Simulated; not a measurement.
# Lattice and modes of ZnS(1−x)Se(x) (zinc blende start), part 2 of 2

Aim: how do volume, mixing energy and zone-centre response change with x in ZnS(1−x)Se(x) (zinc blende start)?

DFT LDA, scalar-relativistic, plane waves, PAW; PAW set soft_1.

So far, highest mode at the zone centre of this cell (no LO-TO term) (cm⁻¹): step 4 (modes of this member: x = 0) 335; step 7 (modes of this member: x = 1) 223. The relaxed cell has a = 3.840, c = 5.432 Å (conventional setting).

## Step 9: Relaxation of a member: x = 0.5

The relaxation for x = 0.5 is finished with tight tolerances.

input.yaml

```yaml
crystal:
  lattice:
    - [5.4309667725, 0.0, 0.0]
    - [0.0, 5.4309667725, 0.0]
    - [0.0, 0.0, 5.4318912363]
  atoms:
    - { symbol: S, position: [0.75, 0.25, 0.75] }
    - { symbol: S, position: [0.25, 0.75, 0.75] }
    - { symbol: Zn, position: [0.0, 0.0, -0.0133825962] }
    - { symbol: Zn, position: [0.5, 0.5, -0.0133825962] }
    - { symbol: Zn, position: [0.5, 0.0, 0.5133825962] }
    - { symbol: Zn, position: [0.0, 0.5, 0.5133825962] }
    - { symbol: Se, position: [0.25, 0.25, 0.25] }
    - { symbol: Se, position: [0.75, 0.75, 0.25] }
kpoints:
  mp_grid: { grid: [6, 6, 6] }
hamiltonian:
  xc: lda
  pseudopotentials: { kind: paw, paw: { folder: soft_1 }, xc_functional: pbe }
scf:
  occupations: { method: fixed }
output:
  forces: true
  stress: true
  eigenvalues: true
relax:
  adjacent_minimum: "off"
  f_tol: 0.001
  max_steps: 60
  cell: { stress_tol: 0.01 }
```

Launch:

```console
> dft run input.yaml --threads 4 --pin off --max-ram 16384MiB --backend cpu --events-out ev --progress --plain --runs-dir out
```

Wall time 22 s (4 threads of Arm Neoverse V2, shared host); peak memory 0.71 GiB; 85 s of CPU time.

Little changed from the start: no atom moved by 0.005 Å and no cell edge by 0.1 %.

The largest force component left is 0.99 meV/Å.

## Step 10: Modes of this member: x = 0.5

The zone-centre modes follow for x = 0.5, with the response to a field. This cell is a multiple of the primitive cell of the parent lattice, whose zone-edge modes fold onto its centre.

input.yaml: that of step 9 with these lines changed.

```diff
@@ -22,9 +22,6 @@
 output:
-  forces: true
-  stress: true
   eigenvalues: true
-relax:
-  adjacent_minimum: "off"
-  f_tol: 0.001
-  max_steps: 60
-  cell: { stress_tol: 0.01 }
+phonons:
+  method: dfpt
+  dielectric: true
+  rigid_motions: translations
```

Run time: 5.7 min. Hardware: 4 threads; peak memory 4.3 GiB.

Without the LO-TO term. Patterns of degenerate modes are one choice out of their space. Modes at Γ, with each element's share of the kinetic energy:

| mode | frequency (cm⁻¹) | S % | Zn % | Se % |
| --- | --- | --- | --- | --- |
| 1 | 0.0 | 13 | 54 | 33 |
| 2 | 0.0 | 13 | 54 | 33 |
| 3 | 0.0 | 13 | 54 | 33 |
| 4 | 75.0 | 0 | 60 | 40 |
| 5 | 79.2 | 6 | 67 | 26 |
| 6 | 79.2 | 6 | 67 | 26 |
| 7 | 80.5 | 11 | 73 | 16 |
| 8 | 80.5 | 11 | 73 | 16 |
| 9 | 85.9 | 18 | 82 | 0 |
| 10 | 208.5 | 0 | 100 | 0 |
| 11 | 210.6 | 0 | 100 | 0 |
| 12 | 213.3 | 0 | 100 | 0 |
| 13 | 220.9 | 1 | 35 | 65 |
| 14 | 223.9 | 1 | 25 | 73 |
| 15 | 223.9 | 1 | 25 | 73 |
| 16 | 226.8 | 0 | 50 | 50 |
| 17 | 226.8 | 0 | 50 | 50 |
| 18 | 232.2 | 0 | 40 | 60 |
| 19 | 296.4 | 86 | 11 | 3 |
| 20 | 297.6 | 75 | 23 | 2 |
| 21 | 297.6 | 75 | 23 | 2 |
| 22 | 310.2 | 82 | 18 | 0 |
| 23 | 313.3 | 92 | 8 | 0 |
| 24 | 313.3 | 92 | 8 | 0 |

Displacements in mode 4 (75.0 cm⁻¹), the largest set to 1:
```
S1   0.00  0.00  0.00
S2   0.00  0.00  0.00
Zn3  0.67  0.67  0.00
Zn4 -0.67 -0.67  0.00
Zn5  0.67 -0.67  0.00
Zn6 -0.67  0.67  0.00
Se7  0.00  0.00  1.00
Se8  0.00  0.00 -1.00
```

Displacements in mode 5 (79.2 cm⁻¹), the largest set to 1:
```
S1  -0.60  0.02  0.00
S2   0.60 -0.02  0.00
Zn3  0.00  0.00 -1.00
Zn4  0.00  0.00  1.00
Zn5  0.00  0.00 -0.93
Zn6  0.00  0.00  0.93
Se7 -0.78 -0.03  0.00
Se8  0.78  0.03  0.00
```

Levels of the cell without the LO-TO term. Infrared lines, with heights relative to the strongest:

| position (cm⁻¹) | relative intensity |
| --- | --- |
| 75 | 0.0 |
| 79 | 0.0 |
| 80 | 0.0 |
| 86 | 0.0 |
| 208 | 0.0 |
| 211 | 0.0 |
| 213 | 0.0 |
| 221 | 36 |
| 224 | 0.0 |
| 227 | 77 |
| 232 | 0.0 |
| 296 | 50 |
| 298 | 100 |
| 310 | 0.0 |
| 313 | 0.0 |

Without the field, and with the three translations set apart, the lowest mode of the cell is real, 75.0 cm⁻¹, and the highest lies at 313.3 cm⁻¹.

The log warns of the k mesh: “the force constants stand on the 6×6×6 k-mesh, whose period is 10.60 times the interband length at k = (0.0000, 0.0000, 0.0000), direct gap 1.572 eV, under 14: take them and everything formed from them as unconverged”. So the frequencies of this run count as unconverged too.

## Step 11: The series together

The members are set side by side, also those not shown above.

One ordering for each x; the mixing energy is counted from the straight line between the two end members. Cells along the composition range:

| x | space group | mixing energy (meV/atom) | volume (Å³/atom) | first cell vector (Å) | third cell vector (Å) | gap on mesh (eV) |
| --- | --- | --- | --- | --- | --- | --- |
| 0 | F-43m | 0 | 18.57 | 5.297 | 5.297 | 2.12 |
| 0.25 | P-43m | 7.68 | 19.29 | 5.364 | 5.364 | 1.815 |
| 0.5 | P-4m2 | 9.83 | 20.03 | 5.431 | 5.432 | 1.572 |
| 0.75 | P-43m | 7.07 | 20.79 | 5.499 | 5.499 | 1.408 |
| 1 | F-43m | 0 | 21.57 | 5.567 | 5.567 | 1.247 |

Levels at the zone centre of the cell, translations apart; modes folded in from the zone edge are among them, so a column need not follow one mode; no LO-TO term but where the field is named. Zone-centre values along the composition range:

| x | lowest level (cm⁻¹) | highest level (cm⁻¹) | IR-weighted mean mode (cm⁻¹) | ε∞ | ε0 | largest Born charge in size, a third of the trace (e) | top mode with the field, highest of q along x, y and z (cm⁻¹) |
| --- | --- | --- | --- | --- | --- | --- | --- |
| 0 | 92.41 | 334.5 | 290.8 | 6.178 | 8.804 | 1.899 | 347.1 |
| 0.25 | 82.91 | 322 | 279.8 | 6.486 | 9.142 | 1.983 | 337.3 |
| 0.5 | 75.01 | 313.3 | 266 | 6.806 | 9.467 | 2.067 | 327.5 |
| 0.75 | 72.37 | 299.8 | 247.1 | 7.162 | 9.813 | 2.151 | 315.8 |
| 1 | 69.74 | 223.3 | 217.8 | 7.52 | 10.13 | 1.969 | 252.8 |

## Step 12: Results

```json
{"members": "5", "highest level (no LO-TO term), x = 0": "334.5 cm⁻¹", "highest level (no LO-TO term), x = 1": "223.3 cm⁻¹"}
```

The volume departs from the straight line between the end members by at most -0.22 %, at x = 0.5. The mixing energy is largest in size at x = 0.5, +9.8 meV/atom, so these ordered cells lie above the separated end members at zero temperature. The gap on the mesh runs between 1.25 and 2.12 eV, at a semilocal level and read in the zone of the supercell. A cell of 8 atoms repeats one ordering, while a real alloy is disordered, so its lines broaden and gaps and mixing energies differ. With the field response the log warns that the k mesh is coarse for the force constants too, so the frequencies are to be taken as unconverged. These are harmonic frequencies at zero temperature: anharmonic shifts, linewidths and thermal expansion are left out. The PAW files were made for PBE; the program adapts parts of them to the functional of the run, but their partial waves stay those of PBE, an approximation that was not tested in this session.

[Logs are printed without paths, hosts, clocks, repeated set-up lines and the standing remarks that a program may print on its own settings, such as how far it seeks lower states.]

[Hosts, paths, dates, database ids (printed as entryN), source tags and the programs' standing remarks are cut or masked in the printed files.]
